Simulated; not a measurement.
## Bands by layer and vacuum level of the (110) face of zinc-blende BN (10-atom slab)

How far below the vacuum do the levels of the (110) face of zinc-blende BN (10-atom slab) lie, and where along the normal do they sit?

Calculated with an electronic-structure code; DFT, PBEsol, plane-wave PAW, scalar-relativistic; PAW set soft_1.

## 1. The structure

The cell holds 10 atoms: 5 N and 5 B. Cell: a = 2.556 Å, b = 3.615 Å, c = 19.412 Å, α = 90.0°, β = 90.0°, γ = 90.0°. It derives from BN. How the cell was made: stoichiometric; both faces alike; atomic planes: 5. Regions: L1, 2 atoms (1 B and 1 N); L2, 2 atoms (1 B and 1 N); L3, 2 atoms (1 B and 1 N); in, 2 atoms (1 B and 1 N); rest, 2 atoms (1 B and 1 N). Vacuum lies along c.

Structure file:

```xyz
10
Lattice="2.5562 0.0000 0.0000 0.0000 3.6150 0.0000 0.0000 0.0000 19.4124" Properties=species:S:1:pos:R:3
N     1.2781    0.9038   12.4124
B     0.0000    0.0000   12.0124
B     1.2781    1.8075   10.9843
N     2.5562    2.7113   10.9843
B     0.0000    0.0000    9.7062
N     1.2781    0.9038    9.7062
B     1.2781    1.8075    8.4281
N     2.5562    2.7113    8.4281
B     0.0000    0.0000    7.4000
N     1.2781    0.9038    7.0000
```

## 2. Relaxation

Levels and vacuum steps follow bond lengths, so the atoms are relaxed first. 2 atoms are held to stand for the bulk.

Contents of input.yaml:

```yaml
crystal:
  lattice:
    - [2.556191014, 0.0, 0.0]
    - [0.0, 3.615, 0.0]
    - [0.0, 0.0, 19.412382028]
  atoms:
    - { symbol: "N", position: [0.5, 0.25, 0.639405407] }
    - { symbol: B, position: [0.0, 0.0, 0.618800001] }
    - { symbol: B, position: [0.5, 0.5, 0.56583919] }
    - { symbol: "N", position: [1.0, 0.75, 0.56583919] }
    - { symbol: B, position: [0.0, 0.0, 0.5] }
    - { symbol: "N", position: [0.5, 0.25, 0.5] }
    - { symbol: B, position: [0.5, 0.5, 0.43416081] }
    - { symbol: "N", position: [1.0, 0.75, 0.43416081] }
    - { symbol: B, position: [0.0, 0.0, 0.381199999] }
    - { symbol: "N", position: [0.5, 0.25, 0.360594593] }
kpoints:
  mp_grid: { grid: [8, 6, 1] }
scf:
  occupations: { method: fermi_dirac, width: 0.02 }
  n_extra_bands: 10
hamiltonian:
  xc: pbesol
  pseudopotentials: { kind: paw, paw: { folder: soft_1 }, xc_functional: pbe }
output:
  forces: true
  write_potential: true
  volumetric_format: []
relax:
  f_tol: 0.03
  max_steps: 45
  constraints: [{ sites: [4, 5] }]
```

Started as:

```
$ dft run input.yaml --threads 4 --pin off --max-ram 11264MiB --backend cpu --events-out ev --progress --plain --runs-dir out
```

Numbers of over 12 decimals in the logs are rounded to 6 here.

The program printed:

```text
scf.n_extra_bands = 10 over 20 filled bands (N_el = 40.0): the run solves 30 bands
Engine: dft, x86_64-unknown-linux-gnu
Pseudopotentials: kind: paw
Pseudopotential: N, paw, valence charge 5, recommended cutoff 420 eV (normal), soft_1/N.paw
Pseudopotential: B, paw, valence charge 3, recommended cutoff 420 eV (normal), soft_1/B.paw
Functional definition: PBEsol
  exchange = pbesol_x
  correlation = pbesol_c
Crystal: 10 atoms, lattice volume = 179.383 Å³
Basis set: ecut = 420 eV, 3537 PW (Γ), exchange–correlation on 36×50×270 points (8 copies of the dense FFT grid, shifted against one another)
Bands: 30, of which v1, the nominal top of the filled ones, is band 20 counted from 1 (19 counted from 0)
Symmetry: 4 space group operations
Space group: Pmm2 (ITA 25), of the structure as read, at distance tolerance 5.6e-5 Å
k-points: 20 of 48 (time reversal used)
Non-local potential: N, projectors of the file, l = 0: 2, l = 1: 2, l = 2: 1
Non-local potential: B, projectors of the file, l = 0: 2, l = 1: 2, l = 2: 1
PAW form: soft (Blöchl's): semilocal exchange-correlation on the pseudo side does not see the compensation charge
PAW frozen core: N, regenerated for the run's functional, and the local potential with it (the file was generated under x = pbe(κ = 0.804, μ = 0.219515), c = pbe(β = 0.066725))
PAW frozen core: B, regenerated for the run's functional, and the local potential with it (the file was generated under x = pbe(κ = 0.804, μ = 0.219515), c = pbe(β = 0.066725))
PAW one-centre angular grid: N, 110 points (default); XC on 64 Gauss nodes
PAW one-centre angular grid: B, 110 points (default); XC on 64 Gauss nodes
Initial density: superposition of atomic densities (neutral atoms: chi_scale 0, normalization atom)
Initial wavefunctions: pseudopotential atomic-orbital guess
Functional: x = pbesol(κ = 0.804, μ = 0.123457), c = pbesol(β = 0.046)
SCF iter   1: F=—  HF=-2668.342578 eV  |F-HF|=—  |Δ(HF+E_count)|=         —  Δρ=1.00e-1  dr2=1.69e1  ethr=3.10e-3  ⟨swp⟩=9.0  Hψ=3708  notcnv=0  defer=1
preconditioner: auto → Resta (q_TF=auto, 2.125 Å⁻¹)  ε∞=2.1  [insulator: Δε(μ)=4.176 eV  Ē_g=16.660 eV  σ=0.020 eV  W_gap=1.00  n_scr=26 (ndim 8)  ℏωp=17.5 eV  f_vac=0.563  D(μ)=0.00/eV (n_scr^D=0)  ε∞_Penn≈2.1  vacuum switching on, ρ_ref=2.0e-2 e/Å³]
SCF iter   2: F=—  HF=-2663.465995 eV  |F-HF|=—  |Δ(HF+E_count)|=    4.88e0  Δρ=4.23e-2  dr2=2.15e0  ethr=3.10e-3  ⟨swp⟩=3.8  Hψ=1750  notcnv=0  defer=103
SCF iter   3: F=—  HF=-2663.049652 eV  |F-HF|=—  |Δ(HF+E_count)|=   4.16e-1  Δρ=1.91e-2  dr2=5.49e-1  ethr=3.10e-3  ⟨swp⟩=2.8  Hψ=1098  notcnv=0  defer=109
SCF iter   4: F=—  HF=-2662.950821 eV  |F-HF|=—  |Δ(HF+E_count)|=   9.88e-2  Δρ=6.89e-3  dr2=9.12e-2  ethr=1.37e-3  ⟨swp⟩=3.2  Hψ=1169  notcnv=0  defer=108
SCF iter   5: F=—  HF=-2662.934916 eV  |F-HF|=—  |Δ(HF+E_count)|=   1.59e-2  Δρ=1.22e-3  dr2=1.40e-3  ethr=2.28e-4  ⟨swp⟩=3.5  Hψ=1189  notcnv=0  defer=103
SCF iter   6: F=—  HF=-2662.935658 eV  |F-HF|=—  |Δ(HF+E_count)|=   7.42e-4  Δρ=3.12e-4  dr2=1.09e-4  ethr=3.51e-6  ⟨swp⟩=2.8  Hψ=1337  notcnv=0  defer=104
SCF iter   7: F=-2662.935698 eV  HF=-2662.935699 eV  |F-HF|=1.29e-6  |Δ(HF+E_count)|=   4.13e-5  Δρ=7.35e-5  dr2=9.71e-6  ethr=5.63e-8  ⟨swp⟩=12.3  Hψ=5901  notcnv=0
SCF 1 converged in 7 iterations: F = -2662.935698 eV  dr2 = 9.71e-6
  greatest PAW one-centre occupation: 0.800 electrons in one spin orbital (limit 2), on the N atom at site 7 (counted from 0), in its partial waves of l = 0
relax step   1: F+E_penalty+E_count = -2662.93569768 eV  Δ(F+E_penalty+E_count) = +0.000e0 eV  max|allowed force component| = 7.902e0 eV/Å  Δτ_max = 0.0000 Å  (7 SCF iters, dr2 threshold 2.25e-5 eV, accepted)
Initial density: handed on by an earlier stage of this run
Initial wavefunctions: those handed on with the density
iter 1 solved again at ethr=1.04e-3 eV; its pass at ethr=3.10e-3 eV (dr2=4.15e-1 eV) is discarded
SCF iter   1: F=—  HF=-2665.069869 eV  |F-HF|=—  |Δ(HF+E_count)|=         —  Δρ=1.70e-2  dr2=4.21e-1  ethr=1.04e-3  ⟨swp⟩=1.1  Hψ=2955  notcnv=0  defer=96
preconditioner: auto → Resta (q_TF=auto, 2.125 Å⁻¹)  ε∞=2.2  [insulator: Δε(μ)=2.301 eV  Ē_g=16.015 eV  σ=0.020 eV  W_gap=1.00  n_scr=26 (ndim 8)  ℏωp=17.5 eV  f_vac=0.585  D(μ)=0.00/eV (n_scr^D=0)  ε∞_Penn≈2.2  vacuum switching on, ρ_ref=1.9e-2 e/Å³]
SCF iter   2: F=—  HF=-2664.948651 eV  |F-HF|=—  |Δ(HF+E_count)|=   1.21e-1  Δρ=5.60e-3  dr2=4.37e-2  ethr=1.04e-3  ⟨swp⟩=2.9  Hψ=979  notcnv=0  defer=96
SCF iter   3: F=—  HF=-2664.941197 eV  |F-HF|=—  |Δ(HF+E_count)|=   7.45e-3  Δρ=2.67e-3  dr2=6.88e-3  ethr=1.09e-4  ⟨swp⟩=4.1  Hψ=1223  notcnv=0  defer=103
SCF iter   4: F=—  HF=-2664.940721 eV  |F-HF|=—  |Δ(HF+E_count)|=   4.76e-4  Δρ=8.18e-4  dr2=7.75e-4  ethr=1.72e-5  ⟨swp⟩=3.1  Hψ=1189  notcnv=0  defer=97
SCF iter   5: F=—  HF=-2664.940783 eV  |F-HF|=—  |Δ(HF+E_count)|=   6.24e-5  Δρ=1.98e-4  dr2=4.57e-5  ethr=2.50e-7  ⟨swp⟩=13.1  Hψ=6128  notcnv=0
SCF iter   6: F=-2664.940799 eV  HF=-2664.940801 eV  |F-HF|=1.82e-6  |Δ(HF+E_count)|=   1.82e-5  Δρ=6.11e-5  dr2=5.29e-6  ethr=1.14e-7  ⟨swp⟩=13.6  Hψ=5422  notcnv=0
SCF 2 converged in 6 iterations: F = -2664.940799 eV  dr2 = 5.29e-6
  Residual-converged pass: ⟨swp⟩=1.1  Hψ=681  notcnv=0  max |occ|·‖R‖ = 7.1e-9 eV (tolerance 1.0e-8 eV)  dr2=5.29e-6  dr2_onsite=2.52e-7  max |Δocc| = 0.0e0
  greatest PAW one-centre occupation: 0.794 electrons in one spin orbital (limit 2), on the N atom at site 7 (counted from 0), in its partial waves of l = 0
relax step   2: F+E_penalty+E_count = -2664.94079943 eV  Δ(F+E_penalty+E_count) = -2.005e0 eV  max|allowed force component| = 3.727e0 eV/Å  Δτ_max = 0.0962 Å  (6 SCF iters, dr2 threshold 1.00e-4 eV, accepted)
iter 1 solved again at ethr=1.41e-3 eV; its pass at ethr=3.10e-3 eV (dr2=5.64e-1 eV) is discarded
SCF iter   1: F=—  HF=-2665.705064 eV  |F-HF|=—  |Δ(HF+E_count)|=         —  Δρ=1.78e-2  dr2=5.73e-1  ethr=1.41e-3  ⟨swp⟩=1.0  Hψ=3136  notcnv=0  defer=77
preconditioner: auto → Resta (q_TF=auto, 2.125 Å⁻¹)  ε∞=2.2  [insulator: Δε(μ)=2.158 eV  Ē_g=16.172 eV  σ=0.020 eV  W_gap=1.00  n_scr=26 (ndim 8)  ℏωp=17.5 eV  f_vac=0.595  D(μ)=0.00/eV (n_scr^D=0)  ε∞_Penn≈2.2  vacuum switching on, ρ_ref=1.9e-2 e/Å³]
SCF iter   2: F=—  HF=-2665.532884 eV  |F-HF|=—  |Δ(HF+E_count)|=   1.72e-1  Δρ=5.95e-3  dr2=4.25e-2  ethr=1.41e-3  ⟨swp⟩=3.3  Hψ=1074  notcnv=0  defer=77
SCF iter   3: F=—  HF=-2665.526144 eV  |F-HF|=—  |Δ(HF+E_count)|=   6.74e-3  Δρ=2.20e-3  dr2=4.42e-3  ethr=1.06e-4  ⟨swp⟩=3.5  Hψ=1157  notcnv=0  defer=86
SCF iter   4: F=—  HF=-2665.526417 eV  |F-HF|=—  |Δ(HF+E_count)|=   2.73e-4  Δρ=8.00e-4  dr2=8.13e-4  ethr=1.10e-5  ⟨swp⟩=2.7  Hψ=1155  notcnv=0  defer=88
SCF iter   5: F=—  HF=-2665.526445 eV  |F-HF|=—  |Δ(HF+E_count)|=   2.72e-5  Δρ=2.14e-4  dr2=5.50e-5  ethr=2.50e-7  ⟨swp⟩=12.5  Hψ=6112  notcnv=0
SCF iter   6: F=-2665.526464 eV  HF=-2665.526464 eV  |F-HF|=4.22e-8  |Δ(HF+E_count)|=   1.92e-5  Δρ=4.74e-5  dr2=3.00e-6  ethr=1.37e-7  ⟨swp⟩=13.3  Hψ=5294  notcnv=0
SCF 3 converged in 6 iterations: F = -2665.526464 eV  dr2 = 3.00e-6
  Residual-converged pass: ⟨swp⟩=1.0  Hψ=680  notcnv=0  max |occ|·‖R‖ = 7.0e-9 eV (tolerance 1.0e-8 eV)  dr2=3.00e-6  dr2_onsite=1.23e-7  max |Δocc| = 0.0e0
  greatest PAW one-centre occupation: 0.794 electrons in one spin orbital (limit 2), on the N atom at site 9 (counted from 0), in its partial waves of l = 0
relax step   3: F+E_penalty+E_count = -2665.52646367 eV  Δ(F+E_penalty+E_count) = -5.857e-1 eV  max|allowed force component| = 4.221e-1 eV/Å  Δτ_max = 0.1040 Å  (6 SCF iters, dr2 threshold 1.00e-4 eV, accepted)
SCF iter   1: F=—  HF=-2665.565981 eV  |F-HF|=—  |Δ(HF+E_count)|=         —  Δρ=5.45e-3  dr2=4.48e-2  ethr=1.79e-3  ⟨swp⟩=4.3  Hψ=1537  notcnv=0  defer=87
preconditioner: auto → Resta (q_TF=auto, 2.125 Å⁻¹)  ε∞=2.2  [insulator: Δε(μ)=2.116 eV  Ē_g=15.786 eV  σ=0.020 eV  W_gap=1.00  n_scr=26 (ndim 8)  ℏωp=17.5 eV  f_vac=0.589  D(μ)=0.00/eV (n_scr^D=0)  ε∞_Penn≈2.2  vacuum switching on, ρ_ref=1.8e-2 e/Å³]
SCF iter   2: F=—  HF=-2665.552330 eV  |F-HF|=—  |Δ(HF+E_count)|=   1.37e-2  Δρ=2.23e-3  dr2=5.07e-3  ethr=1.12e-4  ⟨swp⟩=3.2  Hψ=1274  notcnv=0  defer=83
SCF iter   3: F=—  HF=-2665.551445 eV  |F-HF|=—  |Δ(HF+E_count)|=   8.85e-4  Δρ=6.22e-4  dr2=3.15e-4  ethr=1.27e-5  ⟨swp⟩=2.1  Hψ=981  notcnv=0  defer=83
SCF iter   4: F=—  HF=-2665.551456 eV  |F-HF|=—  |Δ(HF+E_count)|=   1.13e-5  Δρ=1.39e-4  dr2=3.72e-5  ethr=7.88e-7  ⟨swp⟩=2.0  Hψ=917  notcnv=0  defer=83
SCF iter   5: F=-2665.551459 eV  HF=-2665.551460 eV  |F-HF|=8.46e-7  |Δ(HF+E_count)|=   3.40e-6  Δρ=4.12e-5  dr2=3.05e-6  ethr=2.78e-8  ⟨swp⟩=13.3  Hψ=5277  notcnv=0
SCF 4 converged in 5 iterations: F = -2665.551459 eV  dr2 = 3.05e-6
  greatest PAW one-centre occupation: 0.793 electrons in one spin orbital (limit 2), on the N atom at site 9 (counted from 0), in its partial waves of l = 0
relax step   4: F+E_penalty+E_count = -2665.55145896 eV  Δ(F+E_penalty+E_count) = -2.500e-2 eV  max|allowed force component| = 1.128e-1 eV/Å  Δτ_max = 0.0373 Å  (5 SCF iters, dr2 threshold 1.11e-5 eV, accepted)
SCF iter   1: F=—  HF=-2665.553154 eV  |F-HF|=—  |Δ(HF+E_count)|=         —  Δρ=9.66e-4  dr2=1.04e-3  ethr=5.74e-5  ⟨swp⟩=3.2  Hψ=1506  notcnv=0  defer=81
preconditioner: auto → Resta (q_TF=auto, 2.125 Å⁻¹)  ε∞=2.2  [insulator: Δε(μ)=2.120 eV  Ē_g=15.832 eV  σ=0.020 eV  W_gap=1.00  n_scr=26 (ndim 8)  ℏωp=17.5 eV  f_vac=0.591  D(μ)=0.00/eV (n_scr^D=0)  ε∞_Penn≈2.2  vacuum switching on, ρ_ref=1.8e-2 e/Å³]
SCF iter   2: F=—  HF=-2665.552856 eV  |F-HF|=—  |Δ(HF+E_count)|=   2.98e-4  Δρ=4.45e-4  dr2=1.68e-4  ethr=2.59e-6  ⟨swp⟩=2.1  Hψ=1071  notcnv=0  defer=81
SCF iter   3: F=—  HF=-2665.552827 eV  |F-HF|=—  |Δ(HF+E_count)|=   2.96e-5  Δρ=1.04e-4  dr2=8.89e-6  ethr=4.21e-7  ⟨swp⟩=2.2  Hψ=889  notcnv=0  defer=81
SCF iter   4: F=—  HF=-2665.552851 eV  |F-HF|=—  |Δ(HF+E_count)|=   2.46e-5  Δρ=2.39e-5  dr2=8.92e-7  ethr=2.22e-8  ⟨swp⟩=2.0  Hψ=905  notcnv=0  defer=81
SCF iter   5: F=—  HF=-2665.552851 eV  |F-HF|=—  |Δ(HF+E_count)|=   2.91e-8  Δρ=8.93e-6  dr2=1.31e-7  ethr=2.50e-10  ⟨swp⟩=11.8  Hψ=4684  notcnv=0
SCF iter   6: F=-2665.552851 eV  HF=-2665.552851 eV  |F-HF|=4.44e-9  |Δ(HF+E_count)|=   1.73e-8  Δρ=2.51e-6  dr2=9.04e-9  ethr=2.50e-10  ⟨swp⟩=11.1  Hψ=4239  notcnv=0
SCF 5 converged in 6 iterations: F = -2665.552851 eV  dr2 = 9.04e-9
relax step   5: F+E_penalty+E_count = -2665.55285121 eV  Δ(F+E_penalty+E_count) = -1.392e-3 eV  max|allowed force component| = 3.449e-2 eV/Å  Δτ_max = 0.0077 Å  (6 SCF iters, accepted)
SCF iter   1: F=—  HF=-2665.552933 eV  |F-HF|=—  |Δ(HF+E_count)|=         —  Δρ=2.24e-4  dr2=1.19e-4  ethr=7.36e-7  ⟨swp⟩=2.5  Hψ=1563  notcnv=0  defer=81
preconditioner: auto → Resta (q_TF=auto, 2.125 Å⁻¹)  ε∞=2.2  [insulator: Δε(μ)=2.118 eV  Ē_g=15.831 eV  σ=0.020 eV  W_gap=1.00  n_scr=26 (ndim 8)  ℏωp=17.5 eV  f_vac=0.590  D(μ)=0.00/eV (n_scr^D=0)  ε∞_Penn≈2.2  vacuum switching on, ρ_ref=1.8e-2 e/Å³]
SCF iter   2: F=—  HF=-2665.552901 eV  |F-HF|=—  |Δ(HF+E_count)|=   3.16e-5  Δρ=8.19e-5  dr2=8.68e-6  ethr=2.96e-7  ⟨swp⟩=2.4  Hψ=1011  notcnv=0  defer=81
SCF iter   3: F=—  HF=-2665.552920 eV  |F-HF|=—  |Δ(HF+E_count)|=   1.91e-5  Δρ=3.66e-5  dr2=1.27e-6  ethr=2.17e-8  ⟨swp⟩=2.2  Hψ=928  notcnv=0  defer=81
SCF iter   4: F=—  HF=-2665.552920 eV  |F-HF|=—  |Δ(HF+E_count)|=   2.05e-7  Δρ=1.05e-5  dr2=1.43e-7  ethr=3.17e-9  ⟨swp⟩=2.2  Hψ=978  notcnv=0  defer=81
SCF iter   5: F=-2665.552920 eV  HF=-2665.552920 eV  |F-HF|=1.28e-9  |Δ(HF+E_count)|=   1.59e-8  Δρ=2.48e-6  dr2=6.87e-9  ethr=2.50e-10  ⟨swp⟩=11.2  Hψ=4327  notcnv=0
SCF 6 converged in 5 iterations: F = -2665.552920 eV  dr2 = 6.87e-9
relax step   6: F+E_penalty+E_count = -2665.55292023 eV  Δ(F+E_penalty+E_count) = -6.902e-5 eV  max|allowed force component| = 1.698e-2 eV/Å  Δτ_max = 0.0012 Å  (5 SCF iters, accepted)
NSCF: frozen V_eff on 20 k-points
the band table was solved once a step of the walk had ended and its energy, with any forces and stress, was formed, with the checks that follow a solve (5075 applications of the Hamiltonian). They found nothing against the state; the energy, forces and stress were not computed again (output.eigenvalues in the input reference)
WARN: The output density's exchange-correlation potential varies sharply where the density is thin. Do not read a vacuum level from v_tot or v_xc, or from such a field of the output density. On a cell that repeats whose density bears no net charge and no dipole along the vacuum's axis use v_es (v_loc + v_h of the components); under efield.dipole_correction with no amplitude use v_es + v_field, which holds any externa [...]
SCF converged after 5 iterations
Free energy (F): -2665.552920 eV
Harris-Foulkes:  -2665.552920 eV  (|F-HF|=1.28e-9)
Internal energy: -2665.552920 eV  (E = F + TS)
E sigma→0 (E₀):  -2665.552920 eV
Fermi energy:    0.398739 eV
--- Per-component energies (eV) ---
  E_band       = -340.041383
  E_kinetic    = 906.443486
  E_local      = -24125.582417  (includes V_loc(G=0)·N_el)
  E_nonlocal   = 214.251580
  E_hartree    = 11675.437421
  E_xc         = -458.583560
  E_vxc        = -568.758888  (∫ρ·V_xc dr)
  E_paw        = -993.704995  (= ΣΔE_a)
  E_vpaw       = -117.270390  (= ΣTr[D̂ρ^β])
  E_aug_tail   = 0.004554  (compensation charges beyond the density's cutoff)
  E_ewald      = 10115.966961
  E_core_change = 0.214049  (= ΣΔE_core)
  E_smearing   = -0.000000  (= −TS)
  E_closure    = 0.000000  (closes the sum)
  Σ components = -2665.552920   (vs F -2665.552920, Δ=0.00e0)
--- Forces (eV/Å), atoms counted from 1 ---
  atom   1  N      0.00000000     0.01433416    -0.00821648
  atom   2  B      0.00000000    -0.00444124     0.00659910
  atom   3  B     -0.00000000    -0.00357014     0.00795370
  atom   4  N      0.00000000    -0.00392400    -0.01697628
  atom   5  B      0.00000000     0.06088583     0.00000000
  atom   6  N      0.00000000    -0.06564837     0.00000000
  atom   7  B     -0.00000000    -0.00357014    -0.00795370
  atom   8  N      0.00000000    -0.00392400     0.01697628
  atom   9  B      0.00000000    -0.00444124    -0.00659910
  atom  10  N      0.00000000     0.01433416     0.00821648
  max |Σ_I F_I| component: 3.50e-5 eV/Å
--- Band table (eV; the first three rows and the last of 20) ---
  k-point 0: bands = [... 16 lower, -2.3509, -1.5251, -1.2784, -0.7989, 3.6163, 4.7401, 4.8886, 5.7049, ... 6 higher]
  k-point 1: bands = [... 16 lower, -2.5651, -1.9499, -1.2084, -0.9230, 3.7056, 4.6636, 4.9851, 5.9742, ... 6 higher]
  k-point 2: bands = [... 16 lower, -3.1070, -2.8782, -1.5172, -0.8391, 3.7198, 4.3819, 5.7138, 6.8003, ... 6 higher]
  k-point 19: bands = [... 16 lower, -4.0275, -3.6168, -1.2538, -0.6601, 2.8882, 3.5236, 7.7028, 8.9989, ... 6 higher]
--- Relaxed structure (6 steps of the walk, 6 accepted, 0 SCFs on fresh bases) ---
  F+E_penalty+E_count = -2665.55292023 eV   max|allowed force component| = 1.698e-2 eV/Å
  atoms:
    - { symbol: N, position: [0.5, 0.232290, 0.631161] }
    - { symbol: B, position: [0, 0.049148, 0.620074] }
    - { symbol: B, position: [0.5, 0.498998, 0.568177] }
    - { symbol: N, position: [1.0, 0.742219, 0.567079] }
    - { symbol: B, position: [0.0, 0.0, 0.500000] }
    - { symbol: N, position: [0.5, 0.250000, 0.500000] }
    - { symbol: B, position: [0.5, 0.498998, 0.431823] }
    - { symbol: N, position: [1.0, 0.742219, 0.432921] }
    - { symbol: B, position: [0, 0.049148, 0.379926] }
    - { symbol: N, position: [0.5, 0.232290, 0.368839] }
```

Elapsed: 42 s, on 4 threads of Intel Xeon at 2.50GHz (Skylake/Cascade Lake), shared host; peak memory 0.49 GiB.

Step by step:

```csv
step,energy less that of the first step (eV),largest force component (eV/Å)
1,0.0000,7.9018
2,-2.0051,3.7274
3,-2.5908,0.4221
4,-2.6158,0.1128
5,-2.6172,0.0345
6,-2.6172,0.0170
```

The run keeps the 4 symmetry operations that it works with, so distortions that break them were not tested.

The atoms that moved most (Å):

```csv
atom,dx,dy,dz,length
B9,0.000,0.178,-0.025,0.179
B2,0.000,0.178,0.025,0.179
N1,0.000,-0.064,-0.160,0.172
N10,0.000,-0.064,0.160,0.172
B7,0.000,-0.004,-0.045,0.046
B3,0.000,-0.004,0.045,0.046
N8,0.000,-0.028,-0.024,0.037
N4,0.000,-0.028,0.024,0.037
```

The relaxed structure:

```cif
data_structure
_symmetry_space_group_name_H-M 'P 1'
_symmetry_Int_Tables_number 1
_cell_length_a 2.5562
_cell_length_b 3.6150
_cell_length_c 19.4124
_cell_angle_alpha 90.000
_cell_angle_beta 90.000
_cell_angle_gamma 90.000
_cell_volume 179.38
loop_
_atom_site_label
_atom_site_type_symbol
_atom_site_fract_x
_atom_site_fract_y
_atom_site_fract_z
_atom_site_occupancy
N1 N 0.50000 0.23229 0.63116 1
B2 B 0.00000 0.04915 0.62007 1
B3 B 0.50000 0.49900 0.56818 1
N4 N 0.00000 0.74222 0.56708 1
B5 B 0.00000 0.00000 0.50000 1
N6 N 0.50000 0.25000 0.50000 1
B7 B 0.50000 0.49900 0.43182 1
N8 N 0.00000 0.74222 0.43292 1
B9 B 0.00000 0.04915 0.37993 1
N10 N 0.50000 0.23229 0.36884 1
```

A gap read on the k-mesh alone can miss the band edges.

Numbers from this step:

```yaml
free_energy: -2665.5529 eV
fermi_energy: 0.3987 eV
symmetry_operations: 4
gap_on_the_k_mesh: 2.117 eV
ionisation_potential_upper_face: 6.554 eV
upper_vacuum_level_less_the_lowest_empty_level_kohn_sham_affinity: 4.437 eV
ionisation_potential_lower_face: 6.554 eV
```

The relaxation ends 262 meV an atom lower, with a largest force component of 0.017 eV/Å on the free atoms.

[end of part 1 of 3]

[Logs are printed without paths, hosts, clocks, repeated set-up lines and the standing remarks that a program may print on its own settings, such as how far it seeks lower states.]

[Hosts, paths, dates, database ids (printed as entryN), source tags and the programs' standing remarks are cut or masked in the printed files.]

[Maps of the electrostatic potential energy from the program leave out the sawtooth potential of an applied field or a dipole correction, so their vacuum need not be flat; work functions include it.]
